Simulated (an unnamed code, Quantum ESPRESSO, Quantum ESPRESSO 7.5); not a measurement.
# Screening and band shifts of 1T-CaF2, 2 layers, AA' stacking

Aim: how 1T-CaF2, 2 layers, AA' stacking screens a field along its normal, and what the field does to its bands.

Method: plane-wave DFT, LDA, GBRV ultrasoft pseudopotentials (geometry and cross-check by the unnamed code with PAW datasets; geometry under PBE-D3(BJ)), in Quantum ESPRESSO 7.5.

### Step 1. Set-up

The cell holds 6 atoms: 4 F and 2 Ca. Its edges and angles: a = 3.580 Å, b = 3.580 Å, c = 23.976 Å, α = 90.0°, β = 90.0°, γ = 120.0°. It derives from CaF2. Vacuum lies along c.

This sheet is a model structure: its symmetry is held, and its stability is not tested here.

### Step 2. Relaxation with the unnamed code

The geometry comes first, from a plane-wave PAW code, so that the later runs on this slab share one structure.

The input, input.yaml:

```yaml
crystal:
  lattice:
    - [3.58, 0.0, 0.0]
    - [-1.79, 3.1003709455, 0.0]
    - [0.0, 0.0, 23.975890459]
  atoms:
    - { symbol: F, position: [0.6666666667, 0.3333333333, 0.3545228076] }
    - { symbol: Ca, position: [0.0, 0.0, 0.3928518372] }
    - { symbol: F, position: [0.3333333333, 0.6666666667, 0.4311808668] }
    - { symbol: F, position: [0.6666666667, 0.3333333333, 0.5688191332] }
    - { symbol: Ca, position: [0.3333333333, 0.6666666667, 0.6071481628] }
    - { symbol: F, position: [0.0, 0.0, 0.6454771924] }
kpoints:
  mp_grid: { grid: [12, 12, 1] }
hamiltonian:
  xc: pbe
  dispersion: d3bj
scf:
  occupations: { method: fermi_dirac, width: 0.05 }
  convergence: { dr2_threshold: 1.0e-08 }
efield:
  axis: 3
  dipole_correction: true
  ramp_position: 0.97
  ramp_width: 0.04
relax:
  f_tol: 0.01
  cell: { fix: [c, alpha, beta] }
output:
  write_potential: true
  write_density: true
  volumetric_format: npy
```

On the command line:

```console
dft run input.yaml --threads 4 --pin off --max-ram 8192MiB --backend cpu --events-out ev --progress --plain --runs-dir out
```

Numbers of over 12 decimals in the logs are rounded to 6 here.

Output:

```text
Warning: relax.cell: scf.convergence.dr2_threshold = 1e-8 eV is looser than the 6e-10 eV advised for a relaxation that steers and ends on the stress (1e-10 eV for each atom of the cell: 6). What an SCF threshold leaves in a stress goes as its square root, and in the free energy as the threshold itself, and one threshold admits the most on a small cell: [figures from the program's tests cut] Set scf.convergence.dr2_threshold to 6e-10 eV or tighter. The threshold is an SCF's pass mark: one that does not reach it within its budget of iterations ends unconverged, or closes short of it on a stop that the run arms, and scf.convergence.dr2_threshold's page says what that costs each kind of run
Engine: dft, aarch64-unknown-linux-gnu
Pseudopotentials: kind: paw
Pseudopotential: F, paw, valence charge 7, recommended cutoff 420 eV (normal), F.paw
Pseudopotential: Ca, paw, valence charge 10, recommended cutoff 420 eV (normal), Ca.paw
Functional definition: PBE
  parameter kappa = 0.804
  parameter beta = 0.066725
  exchange = pbe_x(kappa = kappa, mu = beta*pi^2/3)
  correlation = pbe_c(beta = beta)
Crystal: 6 atoms, lattice volume = 266.116 Å³
Basis set: ecut = 420 eV, 5091 PW (Γ), exchange–correlation on 48×48×324 points (8 copies of the dense FFT grid, shifted against one another)
Bands: 30, of which v1, the nominal top of the filled ones, is band 24 counted from 1 (23 counted from 0)
Symmetry: 6 space group operations
Space group: P3m1 (ITA 156), of the structure as read, at distance tolerance 6.4e-5 Å
k-points: 19 of 144 (time reversal used)
Non-local potential: F, projectors of the file, l = 0: 2, l = 1: 2, l = 2: 1
Non-local potential: Ca, projectors of the file, l = 0: 3, l = 1: 2, l = 2: 2
PAW form: soft (Blöchl's): semilocal exchange-correlation on the pseudo side does not see the compensation charge
PAW one-centre angular grid: F, 110 points (default); XC on 64 Gauss nodes
PAW one-centre angular grid: Ca, 110 points (default); XC on 64 Gauss nodes
Initial density: superposition of atomic densities (neutral atoms: chi_scale 0, normalization atom), corrected by the library's trained network
Initial wavefunctions: pseudopotential atomic-orbital guess
Functional: x = pbe(κ = 0.804, μ = 0.219515), c = pbe(β = 0.066725)
SCF iter   1: F=—  HF=-6879.326921 eV  |F-HF|=—  |Δ(HF+E_count)|=         —  Δρ=8.70e-4  dr2=2.75e-3  ethr=1.77e-3  p=0.002 e·Å  D=1.13e-3 V/Å  ΔV_dip=-0.03 eV  dr2_dipole=1.40e-5  V_vac-E_F(+/−)=5.01/5.04 eV  ⟨swp⟩=13.8  Hψ=3936  notcnv=0
efield: sawtooth ramp at fractional position 0.9700 (set: `efield.ramp_position`, or a place that a band, a saddle search or an elastic batch's reference lends), width 0.0400; the density the first Hamiltonian is built on has a dipole p = 0.002 e·Å; the dipole correction subtracts the counter field D = 1.13e-3 V/Å, which shifts the + side's vacuum level by -0.03 eV against the − side's; the planar-averaged density in the ramp window peaks in size at 5.8e-6 e/Å³
preconditioner: auto → Resta (q_TF=auto, 2.051 Å⁻¹)  ε∞=1.7  [insulator: Δε(μ)=6.882 eV  Ē_g=17.559 eV  σ=0.050 eV  W_gap=1.00  n_scr=32 (ndim 8)  ℏωp=15.1 eV  f_vac=0.658  D(μ)=0.00/eV (n_scr^D=0)  ε∞_Penn≈1.7  vacuum switching on, ρ_ref=2.2e-2 e/Å³]
SCF iter   2: F=—  HF=-6879.327858 eV  |F-HF|=—  |Δ(HF+E_count)|=   9.38e-4  Δρ=7.68e-4  dr2=1.07e-3  ethr=5.72e-6  p=-0.000 e·Å  D=-2.02e-4 V/Å  ΔV_dip=0.00 eV  dr2_dipole=1.78e-6  V_vac-E_F(+/−)=5.08/5.07 eV  ⟨swp⟩=2.8  Hψ=1370  notcnv=0  defer=28
SCF iter   3: F=—  HF=-6879.327802 eV  |F-HF|=—  |Δ(HF+E_count)|=   5.66e-5  Δρ=1.60e-4  dr2=9.77e-5  ethr=2.22e-6  p=-0.001 e·Å  D=-5.09e-4 V/Å  ΔV_dip=0.01 eV  dr2_dipole=6.85e-7  V_vac-E_F(+/−)=5.12/5.10 eV  ⟨swp⟩=2.0  Hψ=781  notcnv=0  defer=28
SCF iter   4: F=—  HF=-6879.327957 eV  |F-HF|=—  |Δ(HF+E_count)|=   1.55e-4  Δρ=8.94e-5  dr2=1.75e-5  ethr=2.03e-7  p=-0.001 e·Å  D=-9.32e-4 V/Å  ΔV_dip=0.02 eV  dr2_dipole=4.22e-8  V_vac-E_F(+/−)=5.16/5.13 eV  ⟨swp⟩=2.0  Hψ=798  notcnv=0  defer=28
SCF iter   5: F=—  HF=-6879.327980 eV  |F-HF|=—  |Δ(HF+E_count)|=   2.29e-5  Δρ=1.25e-5  dr2=2.83e-7  ethr=3.65e-8  p=-0.002 e·Å  D=-1.07e-3 V/Å  ΔV_dip=0.03 eV  dr2_dipole=2.28e-11  V_vac-E_F(+/−)=5.17/5.14 eV  ⟨swp⟩=2.0  Hψ=794  notcnv=0  defer=28
SCF iter   6: F=—  HF=-6879.328172 eV  |F-HF|=—  |Δ(HF+E_count)|=   1.92e-4  Δρ=6.42e-6  dr2=6.82e-8  ethr=5.90e-10  p=-0.002 e·Å  D=-1.07e-3 V/Å  ΔV_dip=0.03 eV  dr2_dipole=6.59e-10  V_vac-E_F(+/−)=5.17/5.14 eV  ⟨swp⟩=2.0  Hψ=971  notcnv=0  defer=29
SCF iter   7: F=-6879.328172 eV  HF=-6879.328172 eV  |F-HF|=3.25e-9  |Δ(HF+E_count)|=   1.65e-8  Δρ=2.15e-6  dr2=7.62e-9  ethr=2.08e-11  p=-0.002 e·Å  D=-1.08e-3 V/Å  ΔV_dip=0.03 eV  dr2_dipole=4.32e-12  V_vac-E_F(+/−)=5.17/5.14 eV  ⟨swp⟩=7.0  Hψ=3866  notcnv=0
SCF 1 converged in 7 iterations: F = -6879.328172 eV  dr2 = 7.62e-9
  greatest PAW one-centre occupation: 0.995 electrons in one spin orbital (limit 2), on the Ca atom at site 4 (counted from 0), in its partial waves of l = 0
relax step   1: F+E_penalty+E_count = -6879.32817163 eV  Δ(F+E_penalty+E_count) = +0.000e0 eV  max|allowed force component| = 3.402e-1 eV/Å  Δτ_max = 0.0000 Å  P = +0.711 GPa  Ω = 266.116 Å³  fix = [c, alpha, beta]  reactions: c +0.417 GPa  (7 SCF iters, accepted)
Crystal: 6 atoms, lattice volume = 265.306 Å³
Initial density: handed on by an earlier stage of this run
Initial wavefunctions: those handed on with the density
iter 1 solved again at ethr=4.79e-4 eV; its pass at ethr=3.10e-3 eV (dr2=2.30e-1 eV) is discarded
SCF iter   1: F=—  HF=-6879.439076 eV  |F-HF|=—  |Δ(HF+E_count)|=         —  Δρ=8.19e-3  dr2=2.30e-1  ethr=4.79e-4  p=-0.002 e·Å  D=-1.08e-3 V/Å  ΔV_dip=0.03 eV  dr2_dipole=5.92e-6  V_vac-E_F(+/−)=5.21/5.19 eV  ⟨swp⟩=1.1  Hψ=3536  notcnv=0
efield: sawtooth ramp at fractional position 0.9700 (set: `efield.ramp_position`, or a place that a band, a saddle search or an elastic batch's reference lends), width 0.0400; the density the first Hamiltonian is built on has a dipole p = -0.002 e·Å; the dipole correction subtracts the counter field D = -1.08e-3 V/Å, which shifts the + side's vacuum level by +0.03 eV against the − side's; the planar-averaged density in the ramp window peaks in size at 5.0e-7 e/Å³
preconditioner: auto → Resta (q_TF=auto, 2.052 Å⁻¹)  ε∞=1.7  [insulator: Δε(μ)=6.797 eV  Ē_g=17.585 eV  σ=0.050 eV  W_gap=1.00  n_scr=32 (ndim 8)  ℏωp=15.1 eV  f_vac=0.637  D(μ)=0.00/eV (n_scr^D=0)  ε∞_Penn≈1.7  vacuum switching on, ρ_ref=2.2e-2 e/Å³]
[...]
relax step   8: F+E_penalty+E_count = -6879.51109534 eV  Δ(F+E_penalty+E_count) = -4.610e-4 eV  max|allowed force component| = 1.789e-3 eV/Å  Δτ_max = 0.0056 Å  P = -0.015 GPa  Ω = 274.267 Å³  energy of the carried Pulay correction = -8.862e-3 eV  fix = [c, alpha, beta]  reactions: c -0.050 GPa  (6 SCF iters, accepted)
relax step   9: F+E_penalty+E_count = -6879.52230569 eV  Δ(F+E_penalty+E_count) = -1.121e-2 eV  max|allowed force component| = 1.734e-3 eV/Å  Δτ_max = 0.0000 Å  P = +0.068 GPa  Ω = 274.267 Å³  fix = [c, alpha, beta]  reactions: c +0.001 GPa  stress off target by 1.02e-1 GPa on what of the cell is left free  SCF on the basis re-selected at this cell (its energy is not comparable with the rows above)  (7 SCF iters)
relax step  10: F+E_penalty+E_count = -6879.52156129 eV  Δ(F+E_penalty+E_count) = +7.444e-4 eV  max|allowed force component| = 1.471e-3 eV/Å  Δτ_max = 0.0087 Å  P = +0.004 GPa  Ω = 275.294 Å³  energy of the carried Pulay correction = -1.099e-3 eV  fix = [c, alpha, beta]  reactions: c -0.007 GPa  (7 SCF iters, accepted)
iter 1 solved again at ethr=3.36e-6 eV; its pass at ethr=3.10e-3 eV (dr2=1.61e-3 eV) is discarded
SCF iter   1: F=—  HF=-6879.522533 eV  |F-HF|=—  |Δ(HF+E_count)|=         —  Δρ=2.71e-5  dr2=2.84e-7  ethr=3.36e-6  p=-0.031 e·Å  D=-2.01e-2 V/Å  ΔV_dip=0.48 eV  dr2_dipole=3.40e-9  V_vac-E_F(+/−)=5.28/4.80 eV  ⟨swp⟩=3.5  Hψ=5347  notcnv=0
efield: sawtooth ramp at fractional position 0.9700 (set: `efield.ramp_position`, or a place that a band, a saddle search or an elastic batch's reference lends), width 0.0400; the density the first Hamiltonian is built on has a dipole p = -0.031 e·Å; the dipole correction subtracts the counter field D = -2.01e-2 V/Å, which shifts the + side's vacuum level by +0.48 eV against the − side's; the planar-averaged density in the ramp window peaks in size at 1.5e-7 e/Å³
eigensolver tolerance schedule: the retry pair's looser diagonalisation over-reported the residual by 5671.50 of it (diagonalisation noise at an unbounded share of the residual, at the tolerance the schedule requests for it); recorded, not acted on — ethr = c·dr2/N_el stays at c = 1.0e-1
preconditioner: auto → Resta (q_TF=auto, 2.039 Å⁻¹)  ε∞=1.7  [insulator: Δε(μ)=6.728 eV  Ē_g=17.533 eV  σ=0.050 eV  W_gap=1.00  n_scr=32 (ndim 8)  ℏωp=14.8 eV  f_vac=0.678  D(μ)=0.00/eV (n_scr^D=0)  ε∞_Penn≈1.7  vacuum switching on, ρ_ref=2.2e-2 e/Å³]
SCF iter   2: F=—  HF=-6879.522696 eV  |F-HF|=—  |Δ(HF+E_count)|=   1.63e-4  Δρ=1.22e-5  dr2=9.72e-8  ethr=5.92e-10  p=-0.031 e·Å  D=-2.01e-2 V/Å  ΔV_dip=0.48 eV  dr2_dipole=1.32e-9  V_vac-E_F(+/−)=5.28/4.80 eV  ⟨swp⟩=3.0  Hψ=1357  notcnv=0
SCF iter   3: F=—  HF=-6879.522721 eV  |F-HF|=—  |Δ(HF+E_count)|=   2.52e-5  Δρ=6.12e-6  dr2=1.43e-8  ethr=2.03e-10  p=-0.031 e·Å  D=-2.01e-2 V/Å  ΔV_dip=0.48 eV  dr2_dipole=1.62e-10  V_vac-E_F(+/−)=5.28/4.80 eV  ⟨swp⟩=2.0  Hψ=978  notcnv=0
SCF iter   4: F=-6879.522735 eV  HF=-6879.522734 eV  |F-HF|=7.31e-7  |Δ(HF+E_count)|=   1.35e-5  Δρ=1.19e-6  dr2=1.91e-9  ethr=2.08e-11  p=-0.031 e·Å  D=-2.01e-2 V/Å  ΔV_dip=0.48 eV  dr2_dipole=3.91e-11  V_vac-E_F(+/−)=5.28/4.80 eV  ⟨swp⟩=15.7  Hψ=4523  notcnv=0
SCF 11 converged in 4 iterations: F = -6879.522735 eV  dr2 = 1.91e-9
relax step  11: F+E_penalty+E_count = -6879.52273499 eV  Δ(F+E_penalty+E_count) = -1.174e-3 eV  max|allowed force component| = 1.496e-3 eV/Å  Δτ_max = 0.0000 Å  P = +0.008 GPa  Ω = 275.294 Å³  fix = [c, alpha, beta]  reactions: c -0.006 GPa  stress off target by 1.46e-2 GPa on what of the cell is left free  SCF on the basis re-selected at this cell (its energy is not comparable with the rows above)  (4 SCF iters)
basis re-selected at this cell: Δ(F+E_penalty+E_count) = -1.174e-3 eV, ΔP = +0.004 GPa vs the last step (what re-selecting the basis moved, of the pressure what is left beyond the Pulay correction that the steps carried, after the strain that the cell walked since its last selection, with what the two solves' SCF thresholds leave and, on support functions, any second-order correction that the steps lacked; it is no m [...]
WARN: The output density's exchange-correlation potential varies sharply where the density is thin. Do not read a vacuum level from v_tot or v_xc, or from such a field of the output density. On a cell that repeats whose density bears no net charge and no dipole along the vacuum's axis use v_es (v_loc + v_h of the components); under efield.dipole_correction with no amplitude use v_es + v_field, which holds any externa [...]
SCF converged after 4 iterations
Free energy (F): -6879.522735 eV
Harris-Foulkes:  -6879.522734 eV  (|F-HF|=7.31e-7)
Internal energy: -6879.522735 eV  (E = F + TS)
E sigma→0 (E₀):  -6879.522735 eV
Fermi energy:    -1.510776 eV
Dipole field:    D = -0.020075 V/Å  (p = -0.030541 e·Å, saw-weighted, corrected)
Work function:   Φ+ = 5.2800 eV   Φ− = 4.7987 eV
Levels:          The Fermi level and band energies are counted from a zero that moves with the ramp; work functions are not
--- Per-component energies (eV) ---
  E_band       = -769.350459
  E_kinetic    = 1386.480207
  E_local      = -40498.962867  (includes V_loc(G=0)·N_el)
  E_nonlocal   = 420.192365
  E_hartree    = 19536.201501
  E_xc         = -597.451824
  E_vxc        = -756.305383  (∫ρ·V_xc dr)
  E_paw        = -2518.906275  (= ΣΔE_a)
  E_vpaw       = -393.399151  (= ΣTr[D̂ρ^β])
  E_aug_tail   = 0.008216  (compensation charges beyond the density's cutoff)
  E_efield     = 0.000307  (sawtooth field / dipole correction)
  E_vefield    = 0.231394  (∫n·V_field dr)
  E_ewald      = 15393.563240
  E_disp       = -0.647604  (pairwise vdW)
  E_smearing   = -0.000000  (= −TS)
  E_closure    = -0.000000  (closes the sum)
  Σ components = -6879.522735   (vs F -6879.522735, Δ=0.00e0)
--- Forces (eV/Å), atoms counted from 1 ---
  atom   1  F      0.00000000    -0.00000000     0.00055784
  atom   2  Ca     0.00000000     0.00000000     0.00022193
  atom   3  F      0.00000000     0.00000000     0.00149280
  atom   4  F     -0.00000000     0.00000000    -0.00114048
  atom   5  Ca     0.00000000     0.00000000    -0.00118174
  atom   6  F      0.00000000    -0.00000000     0.00003103
  max |Σ_I F_I| component: 1.86e-5 eV/Å
--- Stress (GPa, compression-positive) ---
        0.014648       0.000000      -0.000000
        0.000000       0.014648      -0.000000
       -0.000000      -0.000000      -0.006431
  P = ⅓ Tr σ = 0.0076 GPa (0.076 kbar)
--- Band table (eV; the first three rows and the last of 19) ---
  k-point 0: bands = [... 20 lower, -5.6742, -5.1668, -5.1668, -5.0962, 1.7502, 2.4472, 3.3204, 3.7719, ... 2 higher]
  k-point 1: bands = [... 20 lower, -5.6819, -5.2074, -5.1841, -5.0609, 1.8838, 2.5560, 3.3984, 3.7651, ... 2 higher]
  k-point 2: bands = [... 20 lower, -5.6733, -5.2348, -5.2336, -5.0172, 2.2355, 2.8647, 3.5280, 3.6724, ... 2 higher]
  k-point 18: bands = [... 20 lower, -5.6670, -5.2034, -5.1851, -5.1621, 3.2161, 3.7377, 3.8892, 4.2760, ... 2 higher]
--- Relaxed structure (9 steps of the walk, 9 accepted, 2 SCFs on fresh bases) ---
  F+E_penalty+E_count = -6879.52273499 eV   max|allowed force component| = 1.496e-3 eV/Å   (the final SCF, on the basis selected at the relaxed cell)
  cell:  # Å, volume = 275.2937 Å³
    - [3.641208, 0, 0]
    - [-1.820604, 3.153379, 0]
    - [0, 0, 23.975890459]
  atoms:
    - { symbol: F, position: [0.666667, 0.333333, 0.384939] }
    - { symbol: Ca, position: [0, 0, 0.424205] }
    - { symbol: F, position: [0.333333, 0.666667, 0.462651] }
    - { symbol: F, position: [0.666667, 0.333333, 0.537967] }
    - { symbol: Ca, position: [0.333333, 0.666667, 0.575625] }
    - { symbol: F, position: [0, 0, 0.614614] }
```

Wall time 31 s (4 threads of Arm Neoverse V2, shared host); peak memory 0.57 GiB.

Relaxation path:

```
step  energy less that of the first step (eV)  largest force component (eV/Å)  pressure (GPa)  volume (Å³)
   1                                   0.0000                          0.3402            0.71       266.12
   2                                  -0.0594                          0.0634           -0.01       265.31
   3                                  -0.1035                          0.1076           -0.18       266.81
   4                                  -0.1500                          0.1216           -0.15       267.73
   5                                  -0.1812                          0.0461            0.07       270.41
   6                                  -0.1810                          0.0782            0.14       274.39
   7                                  -0.1825                          0.0109           -0.04       274.64
   8                                  -0.1829                          0.0018           -0.02       274.27
  9*                                  -0.1941                          0.0017            0.07       274.27
  10                                  -0.1934                          0.0015            0.00       275.29
 11*                                  -0.1946                          0.0015            0.01       275.29
```

Relaxation steps marked * repeat the geometry before them on a plane-wave basis chosen anew for their cell, so energy and pressure can jump there.

Forces are held to the 6 operations that the run works with; a distortion that breaks them can't arise in this run.

```
cell as run  before  after  change
      a (Å)   3.580  3.641  +1.7 %
      b (Å)   3.580  3.641  +1.7 %
```

The atoms that moved most (Å, along periodic axes as changes of fractional coordinates times the final cell, across vacuum about the mean position):

```
atom     dx     dy      dz  length
 Ca5  0.000  0.000  -0.756   0.756
  F3  0.000  0.000   0.755   0.755
 Ca2  0.000  0.000   0.752   0.752
  F6  0.000  0.000  -0.740   0.740
  F4  0.000  0.000  -0.740   0.740
  F1  0.000  0.000   0.729   0.729
```

Final coordinates:

```cif
data_structure
_symmetry_space_group_name_H-M 'P 1'
_symmetry_Int_Tables_number 1
_cell_length_a 3.6412
_cell_length_b 3.6412
_cell_length_c 23.9759
_cell_angle_alpha 90.000
_cell_angle_beta 90.000
_cell_angle_gamma 120.000
_cell_volume 275.29
loop_
_atom_site_label
_atom_site_type_symbol
_atom_site_fract_x
_atom_site_fract_y
_atom_site_fract_z
_atom_site_occupancy
F1 F 0.66667 0.33333 0.38494 1
Ca2 Ca 0.00000 0.00000 0.42421 1
F3 F 0.33333 0.66667 0.46265 1
F4 F 0.66667 0.33333 0.53797 1
Ca5 Ca 0.33333 0.66667 0.57562 1
F6 F 0.00000 0.00000 0.61461 1
```

Numbers from this step:

```
free energy                                                      : -6879.5227 eV
Fermi energy                                                     : -1.511 eV
gap by band count                                                : 6.728 eV
symmetry operations                                              : 6
dipole along the normal                                          : -0.03054 e·Å
vacuum level at the upper face over a Fermi level inside the gap : 5.280 eV
vacuum level at the lower face over a Fermi level inside the gap : 4.799 eV
```

[end of part 1 of 6]

[Logs are printed without paths, hosts, clocks, repeated set-up lines and the standing remarks that a program may print on its own settings, such as how far it seeks lower states.]

[Hosts, paths, dates, database ids (printed as entryN), source tags and the programs' standing remarks are cut or masked in the printed files.]

[Maps of the electrostatic potential energy from the unnamed code leave out the sawtooth potential of an applied field or a dipole correction, so their vacuum need not be flat; planar profiles and work functions include it.]
